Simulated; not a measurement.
# Slab bands of 2 layers of Tl on Cu(111), part 2 of 3

Wanted: the bands of 2 layers of Tl on Cu(111), and its levels against the vacuum.

Plane-wave DFT, PBE, built-in PAW (the session's first sound run).

So far, work function, upper face (eV): step 2 (relaxation) 3.54.

### 3. Bands and layer weights

Projections on the atoms tell how each level spreads over the atomic layers. In a slab this thin or layered, weight on the outer layers doesn't make a level a surface state.

File input.yaml:

```yaml
crystal:
  lattice:
    - [2.5526554801, 0.0, 0.0]
    - [1.27632774, 2.2106644929, 0.0]
    - [0.0, 0.0, 36.758110246]
  atoms:
    - { symbol: Cu, position: [0.0, 0.0, 0.2444892055] }
    - { symbol: Cu, position: [0.3333333333, 0.3333333333, 0.3012466787] }
    - { symbol: Cu, position: [0.6666666667, 0.6666666667, 0.3582466252] }
    - { symbol: Cu, position: [0.0, 0.0, 0.4149479751] }
    - { symbol: Cu, position: [0.3333333333, 0.3333333333, 0.471649325] }
    - { symbol: Cu, position: [0.6666666667, 0.6666666667, 0.528350675] }
    - { symbol: Cu, position: [0.0, 0.0, 0.5854469233] }
    - { symbol: Cu, position: [0.3333333333, 0.3333333333, 0.6424914183] }
    - { symbol: Tl, position: [0.6666666667, 0.6666666667, 0.7169821891] }
    - { symbol: Tl, position: [0.0, 0.0, 0.8331363475] }
kpoints:
  mp_grid: { grid: [18, 18, 1] }
  band_path:
    path: [[0, 0, 0], [0.5, 0, 0], [0.66666667, 0.33333333, 0], [0, 0, 0]]
    npoints: 24
hamiltonian:
  xc: pbe
scf:
  occupations: { method: fermi_dirac, width: 0.05 }
  convergence: { dr2_threshold: 1.0e-09 }
efield:
  axis: 3
  dipole_correction: true
  ramp_position: 0.97
  ramp_width: 0.06
output:
  fatbands: true
  dos: { projected: true, e_range: [-8, 5] }
  write_potential: true
  write_density: true
  volumetric_format: npy
  elf: true
```

Launch:

```console
> dft run input.yaml --threads 8 --pin off --max-ram 12288MiB --backend cpu --events-out ev --progress --plain --runs-dir out
```

Numbers of over 12 decimals in the logs are rounded to 6 here.

The log of the run:

```text
[...]
Crystal: 10 atoms, lattice volume = 207.428 Å³
Basis set: ecut = 420 eV, 4137 PW (Γ)
Bands: 107, of which v1, the nominal top of the filled ones, is band 89 counted from 1 (88 counted from 0)
Symmetry: 6 space group operations
[...]
k-points: 37 of 324 (time reversal used)
[...]
SCF iter   1: F=—  HF=-75884.602288 eV  |F-HF|=—  |Δ(HF+E_count)|=         —  Δρ=3.23e-2  dr2=1.79e2  ethr=1.77e-3  p=0.164 e·Å  D=1.43e-1 V/Å  ΔV_dip=-5.24 eV  dr2_dipole=2.41e2  V_vac-E_F(+/−)=1.07/6.34 eV  ⟨swp⟩=7.6  Hψ=17691  notcnv=0  defer=174
[...]
SCF iter  17: F=-75882.705506 eV  HF=-75882.705506 eV  |F-HF|=5.82e-11  |Δ(HF+E_count)|=  6.11e-10  Δρ=3.29e-7  dr2=3.38e-10  ethr=1.00e-12  p=0.038 e·Å  D=3.35e-2 V/Å  ΔV_dip=-1.23 eV  dr2_dipole=8.08e-11  V_vac-E_F(+/−)=3.54/4.78 eV  ⟨swp⟩=11.8  Hψ=18004  notcnv=0
[...]
SCF 1 converged in 17 iterations: F = -75882.705506 eV  dr2 = 3.38e-10
[...]
NSCF: frozen V_eff on 73 k-points
efield: sawtooth ramp at fractional position 0.9700 (kept from the solve that this one continues, or follows in the run), width 0.0600; the density the first Hamiltonian is built on has a dipole p = 0.038 e·Å; the dipole correction subtracts the counter field D = 3.35e-2 V/Å, which shifts the + side's vacuum level by -1.23 eV against the − side's; the planar-averaged density in the ramp window peaks in size at 1.3e-4 e/Å³
[...]
SCF converged after 17 iterations
Free energy (F): -75882.705506 eV
[...]
Internal energy: -75882.676850 eV  (E = F + TS)
E sigma→0 (E₀):  -75882.691178 eV
Entropy (-TS):   -0.028656 eV (-2.866 meV/atom)
Fermi energy:    9.519329 eV
Dipole field:    D = 0.033483 V/Å  (p = 0.038383 e·Å, saw-weighted, corrected)
Work function:   Φ+ = 3.5440 eV (in doubt: plateau slope 1.3e-2 eV/Å)   Φ− = 4.7764 eV
[...]
--- Band table (eV; the first three rows and the last of 37) ---
  k-point 0: bands = [... 85 lower, 7.5291, 7.6404, 7.6896, 7.6896, 7.8227, 7.8227, 7.9047, 7.9047, ... 14 higher]
  k-point 1: bands = [... 85 lower, 7.5326, 7.5915, 7.6917, 7.7246, 7.8249, 7.8679, 7.9064, 8.2762, ... 14 higher]
  k-point 2: bands = [... 85 lower, 7.5406, 7.5607, 7.6965, 7.8075, 7.8305, 7.9112, 8.1944, 8.8366, ... 14 higher]
  k-point 36: bands = [... 85 lower, 10.5368, 10.8014, 10.8432, 12.8055, 12.8093, 12.8107, 12.9583, 12.9664, ... 14 higher]
```

It took 69 s on 8 threads of Arm Neoverse V1, shared host; peak memory 2.1 GiB.

This step gave:

* energy at zero smearing: -75882.6912 eV
* work function, upper face: 3.544 eV
* work function, lower face: 4.776 eV
* dipole along the normal: 0.03838 e·Å
* step between the vacuum levels: -1.232 eV

The density of states has structure finer than the step of the table below, so its rows give means over 0.5 eV, whole bins alone (the curve runs from -8 to 2 eV). Peaks (eV: height): -3.63: 36.6, -3.18: 32.0, -3.02: 38.2, -2.88: 45.6, -2.82: 38.3, -2.27: 36.6, -1.61: 47.4.

Density of states against energy, zero at the Fermi level; means over each step:

| energy (eV) | density of states (states/eV a cell) |
| --- | --- |
| -7.5 | 1.28 |
| -7.0 | 1.42 |
| -6.5 | 1.78 |
| -6.0 | 2.18 |
| -5.5 | 3.12 |
| -5.0 | 6.51 |
| -4.5 | 11.2 |
| -4.0 | 17.1 |
| -3.5 | 21.0 |
| -3.0 | 32.2 |
| -2.5 | 25.5 |
| -2.0 | 30.4 |
| -1.5 | 20.4 |
| -1.0 | 3.93 |
| -0.5 | 3.45 |
| 0.0 | 3.22 |
| 0.5 | 3.29 |
| 1.0 | 2.97 |
| 1.5 | 3.03 |

Projected DOS per atom over height of the atomic layer and energy from the Fermi level. Layers: Cu Cu Cu Cu Cu Cu Cu Cu Tl Tl from below.

Values in states/eV, 22 rows by 10 columns, each cell a mean:
```
0.15 0.16 0.14 0.14 0.13 0.15 0.14 0.16 0.40 0.39
0.18 0.18 0.15 0.14 0.16 0.14 0.15 0.16 0.34 0.44
0.20 0.20 0.17 0.17 0.16 0.17 0.18 0.16 0.41 0.37
0.24 0.22 0.21 0.22 0.21 0.21 0.21 0.20 0.47 0.45
0.29 0.24 0.23 0.23 0.23 0.23 0.22 0.22 0.36 0.41
0.33 0.28 0.30 0.30 0.29 0.30 0.29 0.27 0.33 0.34
0.41 0.33 0.36 0.35 0.34 0.36 0.39 0.34 0.35 0.38
2.36 2.02 1.81 1.64 1.56 1.63 1.39 0.72 0.39 0.42
4.99 3.93 3.59 3.83 3.72 3.93 4.31 3.14 0.25 0.39
3.75 2.75 3.33 3.22 3.26 3.26 3.22 3.92 0.21 0.15
4.86 3.52 3.43 3.33 3.36 3.31 3.31 3.75 0.22 0.16
2.27 2.96 3.32 3.32 3.37 3.27 3.15 4.28 0.27 0.43
1.74 2.19 2.04 2.13 2.12 2.24 2.04 2.65 0.37 0.27
1.22 2.32 2.20 2.13 2.19 2.11 2.21 1.86 0.34 0.04
0.62 1.37 1.19 1.25 1.28 1.17 1.31 1.06 0.21 0.29
0.38 0.68 0.76 0.79 0.81 0.76 0.69 0.45 0.23 0.25
0.24 0.31 0.35 0.37 0.37 0.35 0.35 0.28 0.28 0.16
0.18 0.21 0.25 0.25 0.24 0.24 0.23 0.20 0.23 0.17
0.13 0.18 0.20 0.18 0.19 0.19 0.17 0.17 0.21 0.17
0.10 0.16 0.15 0.15 0.15 0.15 0.15 0.12 0.19 0.17
0.08 0.15 0.12 0.14 0.13 0.13 0.13 0.10 0.19 0.17
0.05 0.13 0.09 0.11 0.11 0.09 0.12 0.06 0.18 0.17
```
Columns: height of the atomic layer (Å) from 8.99 to 30.6 (not evenly spaced); rows upwards: energy from the Fermi level (eV) from -7.96 to 1.95.

Shares of the projected weight; 10 atomic layers. The electronic bands at the labelled points (eV, zero at the Fermi level):

| point | band 86 | band 87 | band 88 | band 89 | band 90 | band 91 | band 92 | band 93 |
| --- | --- | --- | --- | --- | --- | --- | --- | --- |
| Γ | -1.99 | -1.88 | -1.83 | -1.83 | -1.70 | -1.70 | -1.61 | -1.61 |
| halfway | -1.81 | -1.67 | -1.62 | -1.59 | -1.27 | -0.79 | -0.04 | 0.96 |
| M | -1.35 | -0.72 | -0.13 | 0.37 | 0.75 | 1.00 | 1.19 | 1.33 |
| halfway | -1.50 | 0.88 | 1.11 | 1.35 | 1.59 | 1.85 | 2.15 | 2.49 |
| K | 1.02 | 1.28 | 1.32 | 3.29 | 3.29 | 3.29 | 3.44 | 3.45 |
| halfway | -1.69 | -1.67 | -1.61 | -1.19 | -0.71 | -0.22 | 0.56 | 1.59 |
| Γ | -1.99 | -1.88 | -1.83 | -1.83 | -1.70 | -1.70 | -1.61 | -1.61 |

Of the projections kept (top two layers, bottom two layers, interior), the largest for each band there; the rest of the weight can lie on other orbitals:

| point | band 86 | band 87 | band 88 | band 89 | band 90 | band 91 | band 92 | band 93 |
| --- | --- | --- | --- | --- | --- | --- | --- | --- |
| Γ | interior 0.73 | interior 0.53 | interior 0.81 | interior 0.81 | interior 0.78 | interior 0.78 | bottom two layers 0.64 | bottom two layers 0.64 |
| M | bottom two layers 1.00 | interior 0.43 | interior 0.70 | interior 0.74 | interior 0.70 | interior 0.69 | interior 0.72 | interior 0.76 |
| K | top two layers 0.97 | top two layers 1.00 | top two layers 0.99 | interior 0.82 | interior 0.89 | interior 0.93 | interior 0.60 | interior 0.53 |
| Γ | interior 0.73 | interior 0.53 | interior 0.81 | interior 0.81 | interior 0.78 | interior 0.78 | bottom two layers 0.64 | bottom two layers 0.64 |

Surface states, by row:

| point | level (eV from the Fermi level) | share on the top two layers | share on the bottom two layers |
| --- | --- | --- | --- |
| Γ | -2.696 | 0 | 0.9357 |
| Γ | -2.696 | 0 | 0.9357 |
| K | -2.78 | 0 | 0.9909 |
| K | -2.729 | 0 | 0.9868 |
| K | -2.139 | 5.51e-5 | 0.9222 |
| K | -1.156 | 0.8797 | 1.03e-6 |
| K | -1.106 | 0.9998 | 0 |
| K | 0.8746 | 0.9408 | 0 |
| K | 1.018 | 0.9676 | 0 |
| K | 1.282 | 0.9993 | 0 |
| K | 1.324 | 0.9928 | 0 |
| M | -1.676 | 0.5081 | 0.2122 |
| M | -1.348 | 0 | 0.9959 |

ELF in the ca plane at fractional y = 0.000, with atoms of Cu and Tl within 0.2 Å of it. It is the smooth field of the valence electrons, not physical close to the nuclei.

Values, 5 rows by 16 columns, each cell a mean:
```
0.22 0.23 0.22 0.22 0.44 0.22 0.24 0.22 0.21 0.29 0.24 0.10 0.34 0.16 0.31 0.32
0.17 0.20 0.17 0.20 0.19 0.20 0.18 0.18 0.26 0.35 0.30 0.10 0.27 0.33 0.33 0.23
0.18 0.19 0.18 0.20 0.20 0.22 0.18 0.17 0.28 0.35 0.33 0.10 0.23 0.29 0.28 0.19
0.17 0.21 0.18 0.20 0.23 0.20 0.19 0.19 0.24 0.33 0.28 0.10 0.31 0.29 0.34 0.27
0.25 0.24 0.25 0.23 0.60 0.23 0.28 0.23 0.19 0.28 0.22 0.10 0.36 0.10 0.28 0.34
```
Columns run along c (16.0 Å, from fractional 0.46 to 0.90 of the cell), rows up along a (2.6 Å). Atoms in or near the plane, at fractional coordinates: Cu at (0.59, 0.00), Tl at (0.83, 0.00).

Electrostatic potential energy in the ca plane at fractional y = 0.000, with atoms of Cu and Tl within 0.2 Å of it. With pseudopotentials it is smooth inside the atoms' cores, unlike the true potential.

Ten even steps from '0' (-38 eV) to '9' (13 eV), each cell a mean:
```
99999999996000389999999987789999998400016999
88999988998412699888999876678999998620037999
76799866899877899767899863358999999864478999
54689755799999998646899852147999999887789999
65799855899988999656899852258999999876679999
87899988898634799878999875578999999731148999
99999999997100489999999987789999998500016999
99999999996000289999999988889999998301005899
```
Columns run along c (16.0 Å, from fractional 0.46 to 0.90 of the cell; values clipped at the 3rd and 97th percentile), rows up along a (2.6 Å). Atoms in or near the plane, at fractional coordinates: Cu at (0.59, 0.00), Tl at (0.83, 0.00).

Valence density in the ca plane at fractional y = 0.000, with atoms of Cu and Tl within 0.2 Å of it. It is the smooth field of the valence electrons, not physical close to the nuclei.

Ten steps, logarithmic in the rise over the least value, from '0' (0 e/Å³) to '9' (51 e/Å³), each cell a mean:
```
00000000001687410000000001110000000245531000
11000011001354200110000011110000000134421000
12100111100111100121000012221000000112210000
22110122100000001222100123321000000011110000
22100122100011000121000122221000000011110000
11100011001233100111000012210000000123321000
00000000001577310000000011110000000245431000
00000000002699410000000001100000001246542000
```
Columns run along c (16.0 Å, from fractional 0.46 to 0.90 of the cell), rows up along a (2.6 Å). Atoms in or near the plane, at fractional coordinates: Cu at (0.59, 0.00), Tl at (0.83, 0.00).

The work function of the upper face is 3.54 eV. The program marks this work function as in doubt.

### 4. With spin-orbit coupling

This step: plane-wave DFT, PBE, fully relativistic PAW with spin-orbit coupling.

Heavy atoms split their bands by spin-orbit coupling, so the bands are run again with fully relativistic files.

input.yaml, the sections that differ from step 3:

```yaml
hamiltonian:
  xc: pbe
  pseudopotentials: { kind: paw_fr }
magnetization:
  noncollinear: true
  spin_orbit: true
scf:
  occupations: { method: fermi_dirac, width: 0.05 }
  convergence: { dr2_threshold: 1.0e-08 }
output:
  fatbands: true
  write_potential: true
  write_density: true
  volumetric_format: npy
kpoints:
  mp_grid: { grid: [18, 18, 1] }
  band_path:
    path: [[0, 0, 0], [0.5, 0, 0], [0.66666667, 0.33333333, 0], [0, 0, 0]]
    npoints: 14
# crystal, efield: as in step 3
```

The log of the run:

```text
[...]
non-collinear run that drives no moment, with spin-orbit: no starting moment large enough to seed its density (crystal.atoms[].spin), no starting occupations that ask for one, no magnetisation constraint and no magnetic field, so the semilocal B_xc is pinned to zero
Crystal: 10 atoms, lattice volume = 207.428 Å³
Basis set: ecut = 420 eV, 4137 PW (Γ)
Bands: 214, of which v1, the nominal top of the filled ones, is band 178 counted from 1 (177 counted from 0)
Symmetry: 6 space group operations + 6 with time reversal
[...]
k-points: 37 of 324 (time reversal used)
Projection manifold: j_resolved (fully-relativistic pseudo-atomic orbitals)
[...]
SCF iter   1: F=—  HF=-75964.700341 eV  |F-HF|=—  |Δ(HF+E_count)|=         —  Δρ=1.80e-1  dr2=4.80e1  dr2_m=0.00e0 (ungated)  ethr=3.10e-3  |M|=0.00e0 ∫|m|=0.00e0 μB  |m|>n=0.0e0 m-floor=0.0e0 τ_xc=0.0e0  β_m=1.00  p=0.000 e·Å  D=3.95e-5 V/Å  ΔV_dip=-0.00 eV  dr2_dipole=5.42e0  V_vac-E_F(+/−)=4.40/4.41 eV  ⟨swp⟩=9.6  Hψ=45245  notcnv=0  defer=553
[...]
spin=Noncollinear: LDOS preconditioning applied to the charge; magnetization (m_x, m_y, m_z) channels mix plain (no charge-response kernel on spin).
SCF iter   2: F=—  HF=-76011.094772 eV  |F-HF|=—  |Δ(HF+E_count)|=    4.64e1  Δρ=3.51e-1  dr2=3.97e2  dr2_m=0.00e0 (ungated)  ethr=3.10e-3  |M|=0.00e0 ∫|m|=0.00e0 μB  |m|>n=0.0e0 m-floor=0.0e0 τ_xc=0.0e0  β_m=0.38  p=0.065 e·Å  D=5.67e-2 V/Å  ΔV_dip=-2.08 eV  dr2_dipole=2.13e2  V_vac-E_F(+/−)=1.49/3.57 eV  ⟨swp⟩=3.4  Hψ=20279  notcnv=0  defer=908  recentre
[...]
SCF iter  17: F=-75957.482894 eV  HF=-75957.482894 eV  |F-HF|=1.16e-10  |Δ(HF+E_count)|=   3.22e-9  Δρ=6.87e-7  dr2=1.08e-9  dr2_m=0.00e0 (ungated)  ethr=5.62e-12  |M|=0.00e0 ∫|m|=0.00e0 μB  |m|>n=0.0e0 m-floor=0.0e0 τ_xc=0.0e0  p=0.037 e·Å  D=3.25e-2 V/Å  ΔV_dip=-1.19 eV  dr2_dipole=1.16e-10  V_vac-E_F(+/−)=3.58/4.78 eV  ⟨swp⟩=12.6  Hψ=30695  notcnv=0
[...]
SCF 1 converged in 17 iterations: F = -75957.482894 eV  dr2 = 1.08e-9
[...]
SCF converged after 17 iterations
Magnetization: |M| = 0.0000 μB,  M = (+0.0000, +0.0000, +0.0000) μB
Absolute magnetization: 0.0000 μB (∫|m|)
  site 0: m = (+0.0000, +0.0000, +0.0000) μB, |m| = 0.0000 μB  (R = 1.05 Å)
  site 1: m = (+0.0000, +0.0000, +0.0000) μB, |m| = 0.0000 μB  (R = 1.05 Å)
  site 2: m = (+0.0000, +0.0000, +0.0000) μB, |m| = 0.0000 μB  (R = 1.05 Å)
  site 3: m = (+0.0000, +0.0000, +0.0000) μB, |m| = 0.0000 μB  (R = 1.05 Å)
  site 4: m = (+0.0000, +0.0000, +0.0000) μB, |m| = 0.0000 μB  (R = 1.05 Å)
  site 5: m = (+0.0000, +0.0000, +0.0000) μB, |m| = 0.0000 μB  (R = 1.05 Å)
  site 6: m = (+0.0000, +0.0000, +0.0000) μB, |m| = 0.0000 μB  (R = 1.05 Å)
  site 7: m = (+0.0000, +0.0000, +0.0000) μB, |m| = 0.0000 μB  (R = 1.05 Å)
  site 8: m = (+0.0000, +0.0000, +0.0000) μB, |m| = 0.0000 μB  (R = 1.05 Å)
  site 9: m = (+0.0000, +0.0000, +0.0000) μB, |m| = 0.0000 μB  (R = 1.05 Å)
Free energy (F): -75957.482894 eV
[...]
Internal energy: -75957.453818 eV  (E = F + TS)
E sigma→0 (E₀):  -75957.468356 eV
Entropy (-TS):   -0.029077 eV (-2.908 meV/atom)
Fermi energy:    9.487350 eV
Dipole field:    D = 0.032452 V/Å  (p = 0.037201 e·Å, saw-weighted, corrected)
Work function:   Φ+ = 3.5827 eV (in doubt: plateau slope 1.3e-2 eV/Å)   Φ− = 4.7771 eV
[...]
--- Band table (eV; the first three rows and the last of 37) ---
  k-point 0: bands = [... 174 lower, 7.6315, 7.6315, 7.7221, 7.7221, 7.7507, 7.7507, 7.8283, 7.8283, ... 32 higher]
  k-point 1: bands = [... 174 lower, 7.6527, 7.6662, 7.6748, 7.7170, 7.7955, 7.7970, 7.8469, 7.8598, ... 32 higher]
  k-point 2: bands = [... 174 lower, 7.6673, 7.6755, 7.7740, 7.7814, 7.8140, 7.8225, 7.8811, 7.8891, ... 32 higher]
  k-point 36: bands = [... 174 lower, 11.3389, 11.3608, 12.7712, 12.7724, 12.7740, 12.7760, 12.7825, 12.7825, ... 32 higher]
```

It took 8 min on 8 threads; peak memory 7.3 GiB.

Numbers from this step:

- energy at zero smearing: -75957.4684 eV
- work function, upper face: 3.583 eV
- work function, lower face: 4.777 eV
- dipole along the normal: 0.03720 e·Å
- step between the vacuum levels: -1.194 eV

Shares of the projected weight; 10 atomic layers. Electronic bands along the path, in eV, zero at the Fermi level:

| point | band 175 | band 176 | band 177 | band 178 | band 179 | band 180 | band 181 | band 182 |
| --- | --- | --- | --- | --- | --- | --- | --- | --- |
| Γ | -1.86 | -1.86 | -1.77 | -1.77 | -1.74 | -1.74 | -1.66 | -1.66 |
| halfway | -1.60 | -1.59 | -1.58 | -1.57 | -1.25 | -1.25 | -0.77 | -0.77 |
| M | -0.12 | -0.12 | 0.39 | 0.39 | 0.76 | 0.76 | 1.01 | 1.01 |
| halfway | 1.11 | 1.11 | 1.35 | 1.36 | 1.60 | 1.60 | 1.85 | 1.86 |
| K | 1.85 | 1.87 | 3.28 | 3.29 | 3.29 | 3.29 | 3.30 | 3.30 |
| halfway | -1.60 | -1.59 | -1.18 | -1.17 | -0.68 | -0.68 | -0.21 | -0.21 |
| Γ | -1.86 | -1.86 | -1.77 | -1.77 | -1.74 | -1.74 | -1.66 | -1.66 |

Of the projections kept (top two layers, bottom two layers, interior), the largest for each band there; the rest of the weight can lie on other orbitals:

| point | band 175 | band 176 | band 177 | band 178 | band 179 | band 180 | band 181 | band 182 |
| --- | --- | --- | --- | --- | --- | --- | --- | --- |
| Γ | interior 0.66 | interior 0.66 | interior 0.82 | interior 0.82 | interior 0.87 | interior 0.87 | bottom two layers 0.69 | bottom two layers 0.69 |
| M | interior 0.70 | interior 0.70 | interior 0.75 | interior 0.75 | interior 0.71 | interior 0.71 | interior 0.69 | interior 0.69 |
| K | top two layers 1.00 | top two layers 1.00 | interior 0.82 | interior 0.81 | interior 0.90 | interior 0.89 | interior 0.96 | interior 0.95 |
| Γ | interior 0.66 | interior 0.66 | interior 0.82 | interior 0.82 | interior 0.87 | interior 0.87 | bottom two layers 0.69 | bottom two layers 0.69 |

Surface states, by row:

| point | level (eV from the Fermi level) | share on the top two layers | share on the bottom two layers |
| --- | --- | --- | --- |
| Γ | -2.812 | 0 | 0.9632 |
| Γ | -2.812 | 0 | 0.9632 |
| Γ | -2.602 | 7.00e-6 | 0.9026 |
| Γ | -2.602 | 7.00e-6 | 0.9026 |
| K | -2.893 | 0 | 0.9728 |
| K | -2.74 | 0 | 0.9916 |
| K | -2.732 | 0 | 0.9992 |
| K | -2.671 | 0 | 0.9728 |
| K | -2.167 | 4.71e-5 | 0.9034 |
| K | -2.107 | 2.30e-5 | 0.9489 |
| K | -0.9805 | 0.8985 | 0 |
| K | -0.9783 | 0.9004 | 0 |
| K | -0.9557 | 0.9989 | 0 |
| K | -0.9531 | 0.9999 | 0 |
| K | 0.3288 | 0.9369 | 0 |
| K | 0.4217 | 0.9642 | 0 |
| K | 0.5656 | 0.9991 | 0 |
| K | 0.5833 | 0.9993 | 0 |
| K | 1.485 | 0.9236 | 0 |
| K | 1.583 | 0.9638 | 0 |
| K | 1.851 | 0.9992 | 0 |
| K | 1.873 | 0.999 | 0 |
| M | -1.335 | 0.003368 | 0.955 |
| M | -1.335 | 0.003368 | 0.955 |

The work function of the upper face is 3.58 eV. The program marks this work function as in doubt.

[end of part 2 of 3]

[Logs are printed without paths, hosts, clocks, repeated set-up lines and the standing remarks that a program may print on its own settings, such as how far it seeks lower states.]

[Hosts, paths, dates, database ids (printed as entryN), source tags and the programs' standing remarks are cut or masked in the printed files.]

[Maps of the electrostatic potential energy from the program leave out the sawtooth potential of an applied field or a dipole correction, so their vacuum need not be flat; planar profiles and work functions include it.]
